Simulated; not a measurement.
# Simulated STM of 1T-PdSeTe, 2 layers, AA, part 3 of 3

Wanted: filled- and empty-state images of 1T-PdSeTe, 2 layers, AA.

Plane-wave DFT, LDA, built-in PAW (the session's first sound run).

So far. Step 2 (Relaxation): The lattice constant a goes from 3.880 to 3.827 Å. Step 3 (Images and spectra): Over the biases and setpoints the corrugation runs from 0.14 to 0.53 Å.

## (4) A changed input

Level of this step: plane-wave DFT, LDA, built-in PAW; Tersoff-Hamann images.

A run with a changed input: it repeats the earlier run that gave the images with kpoints.mp_grid.grid from [18, 18, 1] to [5, 5, 1]; its output block differs too.

The input, input.yaml:

```yaml
crystal:
  lattice:
    - [3.8269354322, 0.0, 0.0]
    - [-1.9134677161, 3.3142233029, 0.0]
    - [0.0, 0.0, 24.527264723]
  atoms:
    - { symbol: Te, position: [0.6666666667, 0.3333333333, 0.3465531153] }
    - { symbol: Pd, position: [0.0, 0.0, 0.4050584328] }
    - { symbol: Se, position: [0.3333333333, 0.6666666667, 0.4552170257] }
    - { symbol: Te, position: [0.6666666667, 0.3333333333, 0.5474510888] }
    - { symbol: Pd, position: [0.0, 0.0, 0.6033156828] }
    - { symbol: Se, position: [0.3333333333, 0.6666666667, 0.6534468847] }
kpoints:
  mp_grid: { grid: [5, 5, 1] }
hamiltonian:
  xc: lda
scf:
  occupations: { method: fermi_dirac, width: 0.05 }
  convergence: { dr2_threshold: 1.0e-09 }
  n_extra_bands: 13
efield:
  axis: 3
  dipole_correction: true
  ramp_position: 0.97
  ramp_width: 0.06
output:
  band_densities: [{ e_range: [-2.0, 0] }, { e_range: [0, 2.0] }]
  write_potential: true
  write_density: true
  volumetric_format: npy
```

Started as:

```sh
$ dft run input.yaml --threads 2 --pin off --max-ram 3072MiB --backend cpu --events-out ev --progress --plain --runs-dir out
```

Numbers of over 12 decimals in the logs are rounded to 6 here.

The program printed:

```text
[...]
Crystal: 6 atoms, lattice volume = 311.087 Å³
Basis set: ecut = 420 eV, 6117 PW (Γ)
Bands: 63, of which v1, the nominal top of the filled ones, is band 50 counted from 1 (49 counted from 0)
Symmetry: 6 space group operations
[...]
k-points: 5 of 25 (time reversal used)
[...]
SCF iter   1: F=—  HF=-38111.775963 eV  |F-HF|=—  |Δ(HF+E_count)|=         —  Δρ=6.90e-3  dr2=1.85e-1  ethr=1.77e-3  p=-0.058 e·Å  D=-3.37e-2 V/Å  ΔV_dip=0.83 eV  dr2_dipole=6.35e-3  V_vac-E_F(+/−)=5.47/4.64 eV  ⟨swp⟩=9.0  Hψ=1464  notcnv=0  defer=12
[...]
SCF iter  10: F=-38111.741554 eV  HF=-38111.741554 eV  |F-HF|=1.81e-9  |Δ(HF+E_count)|=   1.27e-9  Δρ=3.02e-7  dr2=4.04e-10  ethr=1.00e-12  p=-0.060 e·Å  D=-3.48e-2 V/Å  ΔV_dip=0.85 eV  dr2_dipole=5.13e-12  V_vac-E_F(+/−)=5.51/4.65 eV  ⟨swp⟩=18.4  Hψ=1276  notcnv=0
SCF 1 converged in 10 iterations: F = -38111.741554 eV  dr2 = 4.04e-10
[...]
SCF converged after 10 iterations
Free energy (F): -38111.741554 eV
[...]
Internal energy: -38111.729130 eV  (E = F + TS)
E sigma→0 (E₀):  -38111.735342 eV
Entropy (-TS):   -0.012424 eV (-2.071 meV/atom)
Fermi energy:    2.374422 eV
Dipole field:    D = -0.034800 V/Å  (p = -0.059827 e·Å, saw-weighted, corrected)
Work function:   Φ+ = 5.5054 eV   Φ− = 4.6519 eV
[...]
--- Band table (eV; the first three rows and the last of 5) ---
  k-point 0: bands = [... 46 lower, 1.5053, 2.1416, 2.1416, 2.8600, 3.7934, 3.7934, 4.3851, 4.3851, ... 9 higher]
  k-point 1: bands = [... 46 lower, 1.0398, 1.5660, 1.7448, 1.9368, 2.7195, 3.4041, 3.8074, 4.2476, ... 9 higher]
  k-point 2: bands = [... 46 lower, -0.1141, 0.2662, 0.5533, 1.4748, 2.8733, 3.2615, 3.7428, 4.3530, ... 9 higher]
  k-point 4: bands = [... 46 lower, -0.2244, 0.0089, 0.6799, 0.8459, 2.4572, 2.9068, 3.6034, 4.2229, ... 9 higher]
--- Band densities, each state counted as filled ---
  window                                       electrons  max residual (eV)  cut levels
  e_range: [-2, 0]                              7.120000             3.7e-6           0
  e_range: [0, 2]                               7.920000             4.4e-4           0
```

Wall time 14 s (2 threads of Arm Neoverse N1, shared host); peak memory 0.58 GiB; 27 s of CPU time.

```tsv
quantity	this run	earlier run	difference
work function, upper face (eV)	5.505	5.533	-0.027
work function, lower face (eV)	4.652	4.701	-0.049
dipole along the normal (e·Å)	-0.05983	-0.05833	-0.0015
decay constant at -2 V (Å⁻¹)	1.337	1.340	-0.0031
corrugation at -2 V, setpoint from 3 Å (Å)	0.4882	0.5256	-0.037
decay constant at +2 V (Å⁻¹)	1.224	1.216	0.0080
corrugation at +2 V, setpoint from 3 Å (Å)	0.3855	0.3788	0.0068
```

What moves beyond 0.01 in its unit (for the dipole 0.5 % and 5e-5 e·Å, for corrugations under 0.1 Å a tenth of their size): dipole along the normal (-0.0015 e·Å), work function, lower face (-0.0489 eV), corrugation at -2 V, setpoint from 3 Å (-0.0375 Å) and work function, upper face (-0.0275 eV).

The change shows in the results, which are not taken further.

## (5) The same run with other settings: scf.n_extra_bands = 16

Another changed input: it repeats the earlier run that gave the images with scf.n_extra_bands from 13 to 16; its output block differs too.

Changes to input.yaml since step 4:

```diff
@@ -13,3 +13,3 @@
 kpoints:
-  mp_grid: { grid: [5, 5, 1] }
+  mp_grid: { grid: [18, 18, 1] }
 hamiltonian:
@@ -19,3 +19,3 @@
   convergence: { dr2_threshold: 1.0e-09 }
-  n_extra_bands: 13
+  n_extra_bands: 16
 efield:
```

The program printed:

```text
[...]
Crystal: 6 atoms, lattice volume = 311.087 Å³
Basis set: ecut = 420 eV, 6117 PW (Γ)
Bands: 66, of which v1, the nominal top of the filled ones, is band 50 counted from 1 (49 counted from 0)
Symmetry: 6 space group operations
[...]
k-points: 37 of 324 (time reversal used)
[...]
SCF iter   1: F=—  HF=-38111.727593 eV  |F-HF|=—  |Δ(HF+E_count)|=         —  Δρ=6.60e-3  dr2=1.96e-1  ethr=1.77e-3  p=-0.058 e·Å  D=-3.37e-2 V/Å  ΔV_dip=0.83 eV  dr2_dipole=1.31e-2  V_vac-E_F(+/−)=5.55/4.72 eV  ⟨swp⟩=9.3  Hψ=11817  notcnv=0  defer=170
[...]
SCF iter  10: F=-38111.695713 eV  HF=-38111.695713 eV  |F-HF|=7.13e-10  |Δ(HF+E_count)|=   4.45e-9  Δρ=2.71e-7  dr2=2.22e-10  ethr=1.00e-12  p=-0.058 e·Å  D=-3.39e-2 V/Å  ΔV_dip=0.83 eV  dr2_dipole=1.27e-12  V_vac-E_F(+/−)=5.53/4.70 eV  ⟨swp⟩=15.6  Hψ=10119  notcnv=0
SCF 1 converged in 10 iterations: F = -38111.695713 eV  dr2 = 2.22e-10
[...]
SCF converged after 10 iterations
Free energy (F): -38111.695713 eV
[...]
Internal energy: -38111.680936 eV  (E = F + TS)
E sigma→0 (E₀):  -38111.688325 eV
Entropy (-TS):   -0.014777 eV (-2.463 meV/atom)
Fermi energy:    2.318991 eV
Dipole field:    D = -0.033927 V/Å  (p = -0.058327 e·Å, saw-weighted, corrected)
Work function:   Φ+ = 5.5329 eV   Φ− = 4.7008 eV
[...]
--- Band table (eV; the first three rows and the last of 37) ---
  k-point 0: bands = [... 46 lower, 1.5308, 2.1582, 2.1582, 2.8782, 3.8154, 3.8154, 4.4110, 4.4110, ... 12 higher]
  k-point 1: bands = [... 46 lower, 1.4975, 2.0205, 2.1366, 2.9986, 3.6108, 3.7604, 4.1988, 4.3897, ... 12 higher]
  k-point 2: bands = [... 46 lower, 1.3931, 1.7730, 2.0593, 2.7638, 3.5493, 3.6315, 3.7146, 4.3371, ... 12 higher]
  k-point 36: bands = [... 46 lower, -0.0450, 0.2320, 0.4965, 0.6531, 2.0089, 2.8187, 3.7041, 4.2822, ... 12 higher]
--- Band densities, each state counted as filled ---
  window                                       electrons  max residual (eV)  cut levels
  e_range: [-2, 0]                              7.012346             2.8e-6           0
  e_range: [0, 2]                               7.888889             4.8e-4           0
```

The job ended after 1.7 min (2 threads; peak memory 1.1 GiB; 3.4 min of CPU time).

Tip height over the top atom over a1 and a2. Constant current at the density 2.300e-04 e/Å^3, sample bias -2 V.

Ten even steps from '_' (2.70 Å) to '@' (3.22 Å):
```
____....::--==++++****##########****++++==--::....____
__....::--==++****################****++==--::....____
....::--==++****####%%%%%%%%%%####****++==--::....____
::::--==++**####%%%%%%%%%%%%%%%%####**++==--::::......
::--==++**####%%%%@@@@@@@@@@%%%%####**++==--::::....::
--==++**####%%%%@@@@@@@@@@@@%%%%####**++==--::::::::::
==++****##%%%%@@@@@@@@@@@@@@%%%%##****++==--::::::::--
++++**##%%%%@@@@@@@@@@@@@@@@%%%%##**++++==--::::::--==
++**####%%@@@@@@@@@@@@@@@@@@%%####**++==----::::----==
****##%%%%@@@@@@@@@@@@@@@@%%%%##****++==----------==++
**####%%%%@@@@@@@@@@@@@@%%%%####**++====--------====++
**####%%%%@@@@@@@@@@@@%%%%####**++++==----------==++++
**####%%%%@@@@@@@@@@%%%%####****++==------------==++**
**####%%%%%%%%%%%%%%%%####****++==------::------==++**
**######%%%%%%%%%%######****++====----::::----====++**
****################****++++====----::::::----====++++
********######********++++==------::::::::------==++++
++++************++++++====------::::::::::------====++
++++++++++++++++++======------::::::::::::------======
==================----------::::::::::::::----------==
------------------------------------------------------
::::::::::::::::::::--------------------------::::::::
::......::::::::::::----------====----------::::::::::
............::::::----==================----::::::....
________....::::----====++++++++++++====----::::....__
________..::::--====++++++******++++++====--::::..____
______..::::--==++++****************++++==--::::..____
```
Columns: a1 from 0 to 0.963; rows upwards: a2 from 0 to 0.963.

Tip height over the top atom over a1 and a2. Constant current at the density 3.172e-04 e/Å^3, sample bias +2 V.

Values in Å, 12 rows by 16 columns, each cell a mean:
```
2.83 2.87 2.91 2.97 3.01 3.05 3.08 3.09 3.08 3.07 3.04 3.00 2.95 2.89 2.85 2.83
2.88 2.93 2.99 3.04 3.09 3.12 3.14 3.14 3.12 3.10 3.06 3.01 2.95 2.89 2.86 2.85
2.94 3.00 3.06 3.11 3.14 3.16 3.17 3.16 3.14 3.11 3.05 3.00 2.94 2.89 2.88 2.89
3.00 3.05 3.11 3.15 3.18 3.19 3.18 3.17 3.14 3.09 3.03 2.98 2.92 2.89 2.90 2.94
3.04 3.09 3.13 3.16 3.18 3.18 3.17 3.14 3.10 3.05 2.99 2.94 2.90 2.90 2.92 2.97
3.05 3.10 3.13 3.15 3.16 3.15 3.13 3.09 3.05 2.99 2.94 2.90 2.88 2.90 2.94 2.99
3.04 3.08 3.10 3.12 3.11 3.10 3.07 3.03 2.98 2.93 2.89 2.86 2.87 2.90 2.95 2.99
3.02 3.04 3.05 3.06 3.04 3.02 2.99 2.95 2.91 2.88 2.85 2.85 2.86 2.90 2.94 2.98
2.96 2.98 2.98 2.98 2.96 2.94 2.92 2.90 2.87 2.86 2.85 2.86 2.87 2.90 2.92 2.94
2.90 2.90 2.91 2.90 2.90 2.90 2.89 2.89 2.89 2.89 2.89 2.89 2.89 2.89 2.90 2.90
2.85 2.85 2.85 2.87 2.89 2.91 2.93 2.94 2.95 2.95 2.94 2.93 2.91 2.89 2.87 2.86
2.82 2.83 2.86 2.89 2.93 2.97 3.00 3.01 3.02 3.01 2.99 2.97 2.93 2.89 2.85 2.83
```
Columns: a1 from 0 to 0.963; rows upwards: a2 from 0 to 0.963.

```tsv
quantity	this run	earlier run	difference
work function, upper face (eV)	5.533	5.533	-2.9e-6
work function, lower face (eV)	4.701	4.701	-2.9e-7
dipole along the normal (e·Å)	-0.05833	-0.05833	1.8e-7
decay constant at -2 V (Å⁻¹)	1.340	1.340	-2.3e-7
corrugation at -2 V, setpoint from 3 Å (Å)	0.5256	0.5256	1.2e-7
decay constant at +2 V (Å⁻¹)	1.216	1.216	5.1e-5
corrugation at +2 V, setpoint from 3 Å (Å)	0.3787	0.3788	-6.6e-6
```

Nothing in the table moves by 0.01 in its unit (for the dipole 0.5 % and 5e-5 e·Å).

## (6) Results

| Quantity | Value |
| --- | --- |
| work function | 5.53 eV |
| filled states, sample bias -1.2 V, setpoint the mean density at 3 Å | corrugation 0.46 Å, highest over Se |
| filled states, sample bias -1.2 V, setpoint the mean density at 4.5 Å | corrugation 0.15 Å, highest over Se |
| filled states, sample bias -2 V, setpoint the mean density at 3 Å | corrugation 0.53 Å, highest over Se |
| filled states, sample bias -2 V, setpoint the mean density at 4.5 Å | corrugation 0.18 Å, highest over Se |
| filled states, sample bias -2.8 V, setpoint the mean density at 3 Å | corrugation 0.50 Å, highest over Se |
| filled states, sample bias -2.8 V, setpoint the mean density at 4.5 Å | corrugation 0.18 Å, highest over Se |
| empty states, sample bias +1.2 V, setpoint the mean density at 3 Å | corrugation 0.37 Å, highest over Se |
| empty states, sample bias +1.2 V, setpoint the mean density at 4.5 Å | corrugation 0.14 Å, highest over Se |
| empty states, sample bias +2 V, setpoint the mean density at 3 Å | corrugation 0.38 Å, highest over Se |
| empty states, sample bias +2 V, setpoint the mean density at 4.5 Å | corrugation 0.16 Å, highest over Se |
| empty states, sample bias +2.8 V, setpoint the mean density at 3 Å | corrugation 0.38 Å, highest over Se |
| empty states, sample bias +2.8 V, setpoint the mean density at 4.5 Å | corrugation 0.16 Å, highest over Se |

In words: The bright spots lie over Se in the filled states and over Se in the empty states, with corrugations from 0.14 to 0.53 Å. Between 3 and 5 Å the density falls as exp(−2κz) with κ from 1.22 to 1.35 Å⁻¹, so the current drops by a factor of 11 to 15 per ångström. The Tersoff-Hamann model takes an s-wave tip and leaves out forces between tip and sample. The main runs have no spin polarisation; a magnetic state could lie lower and would change these results. Spin-orbit coupling is left out, which matters for the bands of elements this heavy.

[Logs are printed without paths, hosts, clocks, repeated set-up lines and the standing remarks that a program may print on its own settings, such as how far it seeks lower states.]

[Hosts, paths, dates, database ids (printed as entryN), source tags and the programs' standing remarks are cut or masked in the printed files.]
